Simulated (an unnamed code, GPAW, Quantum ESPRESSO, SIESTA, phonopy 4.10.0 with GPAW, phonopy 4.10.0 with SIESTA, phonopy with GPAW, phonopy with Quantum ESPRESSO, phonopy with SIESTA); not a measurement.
# AlBiTe3 (Pm-3m): frozen phonons in the unit cell, part 2 of 2

Wanted: relaxed cell and Γ modes of AlBiTe3 (Pm-3m), from more than one program.

Quantum ESPRESSO 7.5; DFT LDA, scalar-relativistic, plane waves, PseudoDojo norm-conserving pseudopotentials (first level; the others are named where they enter).

So far, highest optical zone-centre mode (no LO-TO term) (cm⁻¹): step 5 (force constants by phonopy, Quantum ESPRESSO LDA (own cell)) 307.

The structure was built from a prototype and need not be the compound's stable phase.

### 7. Force constants by phonopy, SIESTA LDA SZP

Level of this step: DFT LDA, numerical atomic orbitals (SZP), PseudoDojo norm-conserving pseudopotentials converted to PSML (phonopy 4.10.0 with SIESTA).

The input, phonons.py:

```python
import numpy as np
import phonopy

ph = phonopy.load('phonopy_disp.yaml', produce_fc=False, is_nac=False)
f = np.load('forces.npy')
ph.forces = f - f.mean(axis=1, keepdims=True)
ph.produce_force_constants()
ph.symmetrize_force_constants()
ph.run_qpoints([[0, 0, 0]])
print('THz', np.round(ph.qpoints.frequencies[0], 3))
ph.set_irreps([0, 0, 0], degeneracy_tolerance=0.05)
ph.show_irreps()
```

Started as:

```console
$ python phonons.py
```

The program printed:

```text
THz [-1.891 -1.891 -1.891 -1.406 -1.406 -1.406 -0.    -0.     0.     1.141
  1.141  1.141 10.918 10.918 10.918]

-------------------------------
  Irreducible representations
-------------------------------
q-point: [0. 0. 0.]
Point group: m-3m
Point group at q-point: m-3m

Original rotation matrices:

     1         2         3         4         5         6
 --------  --------  --------  --------  --------  --------
  1  0  0  -1  0  0   0 -1  0   0  1  0  -1  0  0   1  0  0
  0  1  0   0 -1  0   1  0  0  -1  0  0   0 -1  0   0  1  0
  0  0  1   0  0 -1   0  0  1   0  0 -1   0  0  1   0  0 -1

     7         8         9        10        11        12
 --------  --------  --------  --------  --------  --------
  0  1  0   0 -1  0   1  0  0  -1  0  0   0 -1  0   0  1  0
 -1  0  0   1  0  0   0 -1  0   0  1  0  -1  0  0   1  0  0
  0  0  1   0  0 -1   0  0 -1   0  0  1   0  0 -1   0  0  1

    13        14        15        16        17        18
 --------  --------  --------  --------  --------  --------
 -1  0  0   1  0  0   0  1  0   0 -1  0   0  0  1   0  0 -1
  0  1  0   0 -1  0   1  0  0  -1  0  0   1  0  0  -1  0  0
  0  0 -1   0  0  1   0  0 -1   0  0  1   0  1  0   0 -1  0

    19        20        21        22        23        24
 --------  --------  --------  --------  --------  --------
  0  0  1   0  0 -1   0  0  1   0  0 -1   0  0  1   0  0 -1
  0 -1  0   0  1  0  -1  0  0   1  0  0   0  1  0   0 -1  0
  1  0  0  -1  0  0   0 -1  0   0  1  0  -1  0  0   1  0  0

    25        26        27        28        29        30
 --------  --------  --------  --------  --------  --------
  0  0 -1   0  0  1   0  0 -1   0  0  1   0  0 -1   0  0  1
  1  0  0  -1  0  0   0 -1  0   0  1  0  -1  0  0   1  0  0
  0 -1  0   0  1  0  -1  0  0   1  0  0   0  1  0   0 -1  0

    31        32        33        34        35        36
 --------  --------  --------  --------  --------  --------
  0  0 -1   0  0  1   0  1  0   0 -1  0   1  0  0  -1  0  0
[...]
37        38        39        40        41        42
 --------  --------  --------  --------  --------  --------
[...]
43        44        45        46        47        48
 --------  --------  --------  --------  --------  --------
[...]
Transformation matrix:

 1.000  0.000  0.000
 0.000  1.000  0.000
 0.000  0.000  1.000

Rotation matrices after transformation matrix:

     E         i        C4        S4       C4^2       sgh
 --------  --------  --------  --------  --------  --------
[...]
C4        S4       C4^2       sgh       C2        sgd
 --------  --------  --------  --------  --------  --------
[...]
C4^2       sgh       C2        sgd       C3        S6
 --------  --------  --------  --------  --------  --------
[...]
C2        sgd       C3        S6        C4        S4
 --------  --------  --------  --------  --------  --------
[...]
C3        S6        C2        sgd       C3        S6
 --------  --------  --------  --------  --------  --------
[...]
C4        S4        C3        S6        C4        S4
 --------  --------  --------  --------  --------  --------
[...]
0  1  0   0 -1  0   0  0  1   0  0 -1   0  0  1   0  0 -1
  1  0  0  -1  0  0   1  0  0  -1  0  0   0 -1  0   0  1  0

    C3        S6        C2        sgd       C3        S6
 --------  --------  --------  --------  --------  --------
  0 -1  0   0  1  0  -1  0  0   1  0  0   0 -1  0   0  1  0
  0  0  1   0  0 -1   0  0  1   0  0 -1   0  0 -1   0  0  1
 -1  0  0   1  0  0   0  1  0   0 -1  0   1  0  0  -1  0  0

    C2        sgd       C3        S6        C4        S4
 --------  --------  --------  --------  --------  --------
 -1  0  0   1  0  0   0  1  0   0 -1  0   1  0  0  -1  0  0
  0  0 -1   0  0  1   0  0 -1   0  0  1   0  0 -1   0  0  1
  0 -1  0   0  1  0  -1  0  0   1  0  0   0  1  0   0 -1  0

Character table:

  1 (  -1.891): T1u
    ( 3,   0.0) ( 3, 180.0) ( 1,   0.0) ( 1, 180.0) ( 1, 180.0) ( 1,   0.0)
    ( 1,   0.0) ( 1, 180.0) ( 1, 180.0) ( 1,   0.0) ( 1, 180.0) ( 1,   0.0)
    ( 1, 180.0) ( 1,   0.0) ( 1, 180.0) ( 1,   0.0) ( 0,   0.0) ( 0,   0.0)
    ( 1, 180.0) ( 1,   0.0) ( 0,   0.0) ( 0,   0.0) ( 1,   0.0) ( 1, 180.0)
    ( 0,   0.0) ( 0,   0.0) ( 1, 180.0) ( 1,   0.0) ( 0,   0.0) ( 0,   0.0)
    ( 1,   0.0) ( 1, 180.0) ( 0,   0.0) ( 0,   0.0) ( 1,   0.0) ( 1, 180.0)
    ( 0,   0.0) ( 0,   0.0) ( 1, 180.0) ( 1,   0.0) ( 0,   0.0) ( 0,   0.0)
    ( 1, 180.0) ( 1,   0.0) ( 0,   0.0) ( 0,   0.0) ( 1,   0.0) ( 1, 180.0)

  4 (  -1.406): T2u
    ( 3,   0.0) ( 3, 180.0) ( 1, 180.0) ( 1,   0.0) ( 1, 180.0) ( 1,   0.0)
    ( 1, 180.0) ( 1,   0.0) ( 1, 180.0) ( 1,   0.0) ( 1,   0.0) ( 1, 180.0)
    ( 1, 180.0) ( 1,   0.0) ( 1,   0.0) ( 1, 180.0) ( 0,   0.0) ( 0,   0.0)
    ( 1,   0.0) ( 1, 180.0) ( 0,   0.0) ( 0,   0.0) ( 1, 180.0) ( 1,   0.0)
    ( 0,   0.0) ( 0,   0.0) ( 1,   0.0) ( 1, 180.0) ( 0,   0.0) ( 0,   0.0)
    ( 1, 180.0) ( 1,   0.0) ( 0,   0.0) ( 0,   0.0) ( 1, 180.0) ( 1,   0.0)
    ( 0,   0.0) ( 0,   0.0) ( 1,   0.0) ( 1, 180.0) ( 0,   0.0) ( 0,   0.0)
    ( 1,   0.0) ( 1, 180.0) ( 0,   0.0) ( 0,   0.0) ( 1, 180.0) ( 1,   0.0)

  7 (  -0.000): T1u
[...]
10 (   1.141): T1u
[...]
13 (  10.918): T1u
    ( 3,   0.0) ( 3, 180.0) ( 1,   0.0) ( 1, 180.0) ( 1, 180.0) ( 1,   0.0)
    ( 1,   0.0) ( 1, 180.0) ( 1, 180.0) ( 1,   0.0) ( 1, 180.0) ( 1,   0.0)
    ( 1, 180.0) ( 1,   0.0) ( 1, 180.0) ( 1,   0.0) ( 0,   0.0) ( 0,   0.0)
    ( 1, 180.0) ( 1,   0.0) ( 0,   0.0) ( 0,   0.0) ( 1,   0.0) ( 1, 180.0)
    ( 0,   0.0) ( 0,   0.0) ( 1, 180.0) ( 1,   0.0) ( 0,   0.0) ( 0,   0.0)
    ( 1,   0.0) ( 1, 180.0) ( 0,   0.0) ( 0,   0.0) ( 1,   0.0) ( 1, 180.0)
    ( 0,   0.0) ( 0,   0.0) ( 1, 180.0) ( 1,   0.0) ( 0,   0.0) ( 0,   0.0)
    ( 1, 180.0) ( 1,   0.0) ( 0,   0.0) ( 0,   0.0) ( 1,   0.0) ( 1, 180.0)
```

Numbers from this step:

```yaml
highest_optical_zone_centre_mode_no_lo_to_term: 364.2 cm⁻¹
lowest_optical_zone_centre_mode: -63.09 cm⁻¹
```

No LO-TO term; unit eigenvectors of the mass-weighted matrix. The modes at Γ (shares of kinetic energy by element, %) (negative means imaginary):

```csv
mode,frequency (cm⁻¹),symmetry,Bi %,Al %,Te %
1,-63.1,T1u,52,1,47
2,-63.1,T1u,52,1,47
3,-63.1,T1u,52,1,47
4,-46.9,T2u,0,0,100
5,-46.9,T2u,0,0,100
6,-46.9,T2u,0,0,100
7,0.0,T1u,34,4,62
8,0.0,T1u,34,4,62
9,0.0,T1u,34,4,62
10,38.1,T1u,14,21,64
11,38.1,T1u,14,21,64
12,38.1,T1u,14,21,64
13,364.2,T1u,0,74,26
14,364.2,T1u,0,74,26
15,364.2,T1u,0,74,26
```

The highest optical mode goes from 307 cm⁻¹ in the first level to 364 cm⁻¹ in the same cell.

### 8. Side by side: Quantum ESPRESSO LDA PseudoDojo 68 (own cell) and SIESTA LDA SZP

Both runs label their modes, so like is set beside like.

Worked out from the results:

* root-mean-square difference: 29.71 cm⁻¹
* largest difference: 56.88 cm⁻¹

Optical modes, paired by symmetry label. Frequencies side by side, by row:

```csv
q (reciprocal lattice),mode,Quantum ESPRESSO LDA PseudoDojo 68 (own cell) (cm⁻¹),SIESTA LDA SZP (cm⁻¹)
0 0 0,1,-71.26,-63.09
0 0 0,2,-71.26,-63.09
0 0 0,3,-71.26,-63.09
0 0 0,4,-54.01,-46.9
0 0 0,5,-54.01,-46.9
0 0 0,6,-54.01,-46.9
0 0 0,10,24.74,38.07
0 0 0,11,24.74,38.07
0 0 0,12,24.74,38.07
0 0 0,13,307.3,364.2
0 0 0,14,307.3,364.2
0 0 0,15,307.3,364.2
```

The largest difference on the solved modes is 56.9 cm⁻¹, 19 % of the first level's highest frequency, on a mode that goes from 307 to 364 cm⁻¹.

### 9. Displaced cells, GPAW LDA szp(dzp)

Atomic orbitals (szp(dzp)) on a grid make a smaller and less complete basis than plane waves.

This step: DFT LDA, scalar-relativistic, numerical atomic orbitals (szp(dzp)), GPAW PAW setups (GPAW 26.7.0).

The input, forces.py:

```python
import os
import numpy as np
from ase.io import read, write
from gpaw import GPAW, FermiDirac
from glob import glob
from ase.parallel import parprint, world

def calculator(label):
    return GPAW(mode='lcao', basis='szp(dzp)', h=0.14, xc='LDA', kpts={'size': (8, 8, 8), 'gamma': True},
                occupations=FermiDirac(0.1), convergence={'density': 1e-7}, maxiter=200, txt=label + '.txt')

forces = []
for name in sorted(glob('POSCAR-*')):
    atoms = read(name, format='vasp')
    atoms.calc = calculator(name.replace('POSCAR', 'disp'))
    forces.append(atoms.get_forces())
    parprint(name, 'energy', round(atoms.get_potential_energy(), 6), 'eV  largest force', round(float(abs(forces[-1]).max()), 5), 'eV/A', flush=True)
if world.rank == 0:
    np.save('forces.npy', np.array(forces))
```

The input, POSCAR:

```
Bi Al Te
 1.0000000000000000
     5.2150675000000000    0.0000000000000000    0.0000000000000000
     0.0000000000000000    5.2150675000000000    0.0000000000000000
     0.0000000000000000    0.0000000000000000    5.2150675000000000
 Bi  Al  Te 
   1   1   3
Direct
  0.0000000000000000  0.0000000000000000  0.0000000000000000
  0.5000000000000000  0.5000000000000000  0.5000000000000000
  0.5000000000000000  0.5000000000000000  0.0000000000000000
  0.5000000000000000  0.0000000000000000  0.5000000000000000
  0.0000000000000000  0.5000000000000000  0.5000000000000000
```

The input, displace.py:

```python
import phonopy
from phonopy.interface.calculator import read_crystal_structure, write_supercells_with_displacements

cell, info = read_crystal_structure('POSCAR', interface_mode='vasp')
ph = phonopy.Phonopy(cell, supercell_matrix=[1, 1, 1], primitive_matrix='P')
ph.generate_displacements(distance=0.02)
write_supercells_with_displacements('vasp', ph.supercell, ph.supercells_with_displacements)
ph.save('phonopy_disp.yaml')
print(len(ph.supercells_with_displacements), 'displaced supercells of', len(ph.supercell), 'atoms')
```

Started as:

```console
$ python displace.py
$ mpirun -n 4 gpaw python forces.py
```

The program printed:

```text
POSCAR-001 energy -17.20695 eV  largest force 0.03781 eV/A
POSCAR-002 energy -17.204858 eV  largest force 0.2239 eV/A
POSCAR-003 energy -17.20515 eV  largest force 0.21413 eV/A
```

Numbers from this step:

- net force left over, by displaced cell: 0.00227, 0.00244, 0.00329 eV/Å

The largest force components lie between 0.038 and 0.22 eV/Å.

### 10. From forces to phonons, GPAW LDA szp(dzp)

phonons.py is that of step 7.

Started as:

```console
$ python phonons.py
```

The program printed:

```text
THz [-2.2   -2.2   -2.2   -1.607 -1.607 -1.607 -0.    -0.    -0.     0.69
  0.69   0.69  10.304 10.304 10.304]

-------------------------------
  Irreducible representations
-------------------------------
q-point: [0. 0. 0.]
Point group: m-3m
Point group at q-point: m-3m

Original rotation matrices:

     1         2         3         4         5         6
 --------  --------  --------  --------  --------  --------
  1  0  0  -1  0  0   0 -1  0   0  1  0  -1  0  0   1  0  0
  0  1  0   0 -1  0   1  0  0  -1  0  0   0 -1  0   0  1  0
  0  0  1   0  0 -1   0  0  1   0  0 -1   0  0  1   0  0 -1

     7         8         9        10        11        12
 --------  --------  --------  --------  --------  --------
[...]
13        14        15        16        17        18
 --------  --------  --------  --------  --------  --------
[...]
37        38        39        40        41        42
[...]
43        44        45        46        47        48
[...]
Transformation matrix:

 1.000  0.000  0.000
 0.000  1.000  0.000
[...]
C2        sgd       C3        S6        C4        S4
[...]
C3        S6        C2        sgd       C3        S6
[...]
C4        S4        C3        S6        C4        S4
[...]
C3        S6        C2        sgd       C3        S6
 --------  --------  --------  --------  --------  --------
[...]
C2        sgd       C3        S6        C4        S4
 --------  --------  --------  --------  --------  --------
[...]
0  0 -1   0  0  1   0  0 -1   0  0  1   0  0 -1   0  0  1
  0 -1  0   0  1  0  -1  0  0   1  0  0   0  1  0   0 -1  0

Character table:

  1 (  -2.200): T1u
    ( 3,   0.0) ( 3, 180.0) ( 1,   0.0) ( 1, 180.0) ( 1, 180.0) ( 1,   0.0)
    ( 1,   0.0) ( 1, 180.0) ( 1, 180.0) ( 1,   0.0) ( 1, 180.0) ( 1,   0.0)
    ( 1, 180.0) ( 1,   0.0) ( 1, 180.0) ( 1,   0.0) ( 0,   0.0) ( 0,   0.0)
[...]
4 (  -1.607): T2u
[...]
7 (   0.000): T1u
[...]
10 (   0.690): T1u
[...]
13 (  10.304): T1u
[...]
( 0,   0.0) ( 0,   0.0) ( 1, 180.0) ( 1,   0.0) ( 0,   0.0) ( 0,   0.0)
    ( 1, 180.0) ( 1,   0.0) ( 0,   0.0) ( 0,   0.0) ( 1,   0.0) ( 1, 180.0)
```

Numbers from this step:

| Property | Result |
| --- | --- |
| highest optical zone-centre mode (no LO-TO term) | 343.7 cm⁻¹ |
| lowest optical zone-centre mode | -73.37 cm⁻¹ |

No LO-TO term; unit eigenvectors of the mass-weighted matrix. The modes at Γ (shares of kinetic energy by element, %) (negative means imaginary):

```csv
mode,frequency (cm⁻¹),symmetry,Bi %,Al %,Te %
1,-73.4,T1u,46,2,52
2,-73.4,T1u,46,2,52
3,-73.4,T1u,46,2,52
4,-53.6,T2u,0,0,100
5,-53.6,T2u,0,0,100
6,-53.6,T2u,0,0,100
7,0.0,T1u,34,4,62
8,0.0,T1u,34,4,62
9,0.0,T1u,34,4,62
10,23.0,T1u,20,22,58
11,23.0,T1u,20,22,58
12,23.0,T1u,20,22,58
13,343.7,T1u,0,72,28
14,343.7,T1u,0,72,28
15,343.7,T1u,0,72,28
```

The highest optical mode goes from 307 cm⁻¹ in the first level to 344 cm⁻¹ in the same cell.

### 11. Side by side: Quantum ESPRESSO LDA PseudoDojo 68 (own cell) and GPAW LDA szp(dzp)

Worked out from the results:

| Item | Value |
| --- | --- |
| root-mean-square difference | 18.25 cm⁻¹ |
| largest difference | 36.4 cm⁻¹ |

Optical modes, paired by symmetry label. Frequencies side by side, by row:

```csv
q (reciprocal lattice),mode,Quantum ESPRESSO LDA PseudoDojo 68 (own cell) (cm⁻¹),GPAW LDA szp(dzp) (cm⁻¹)
0 0 0,1,-71.26,-73.37
0 0 0,2,-71.26,-73.37
0 0 0,3,-71.26,-73.37
0 0 0,4,-54.01,-53.6
0 0 0,5,-54.01,-53.6
0 0 0,6,-54.01,-53.6
0 0 0,10,24.74,23.03
0 0 0,11,24.74,23.03
0 0 0,12,24.74,23.03
0 0 0,13,307.3,343.7
0 0 0,14,307.3,343.7
0 0 0,15,307.3,343.7
```

The largest difference on the solved modes is 36.4 cm⁻¹, 12 % of the first level's highest frequency, on a mode that goes from 307 to 344 cm⁻¹.

### 12. All levels side by side

Results are set side by side.

Optical modes at the zone centre, no LO-TO term. Levels:

```csv
level,volume (Å³/atom),highest (cm⁻¹),median (cm⁻¹),lowest optical (cm⁻¹),imaginary modes
Quantum ESPRESSO LDA PseudoDojo 68 (own cell),28.37,307.3,-14.6,-71.3,6
SIESTA LDA SZP,28.37,364.2,-4.4,-63.1,6
GPAW LDA szp(dzp),28.37,343.7,-15.3,-73.4,6
```

The highest mode spans 307.3 to 364.2 cm⁻¹ over the rows.

### 13. What came out

```yaml
space_group_after_relaxation: Pm-3m
highest_and_lowest_optical_mode_quantum_espresso_lda_pseudodojo_68_own_cell: 307 and -71 cm⁻¹
highest_and_lowest_optical_mode_siesta_lda_szp: 364 and -63 cm⁻¹
highest_and_lowest_optical_mode_gpaw_lda_szp_dzp: 344 and -73 cm⁻¹
highest_optical_zone_centre_mode_no_lo_to_term_first_level: 307.3 cm⁻¹
```

With Quantum ESPRESSO LDA the optical modes of AlBiTe3 at the zone centre run from 71i to 307 cm⁻¹, so the structure is a saddle point at this level. In the first level's cell, GPAW LDA szp(dzp) misses Quantum ESPRESSO LDA PseudoDojo 68 by 5.9 %, and SIESTA LDA SZP, the farthest, misses it by 9.7 % of its highest frequency (root mean square). SIESTA LDA SZP and GPAW LDA szp(dzp) stand 4.6 % apart by the same measure. Imaginary modes count as negative numbers here; near zero a small change of the force constants moves a frequency far, so these shares overstate differences in soft modes and another measure could rank the levels otherwise. Every level has imaginary modes at the zone centre, so this structure is a saddle point. These are harmonic frequencies at zero temperature: anharmonic shifts and linewidths and thermal expansion are left out. Spin-orbit coupling is left out, which can matter for the heavy elements here. The functional closes or nearly closes the gap here, so the crystal was run with smearing as for a metal, whatever it is in nature. The unnamed code's run uses PAW files made for PBE under another functional. The structure is a hypothetical one, built on a prototype. The electrons are smeared by 0.1 eV in the forces, which acts like an electron temperature; in a metal or semimetal, modes can move by several per cent with it and with the k mesh.

[Host names and launcher messages were left out of these logs when they were recorded.]

[Logs are printed without paths, hosts, clocks, repeated set-up lines and the standing remarks that a program may print on its own settings, such as how far it seeks lower states.]

[Hosts, paths, dates, database ids (printed as entryN), source tags and the programs' standing remarks are cut or masked in the printed files.]
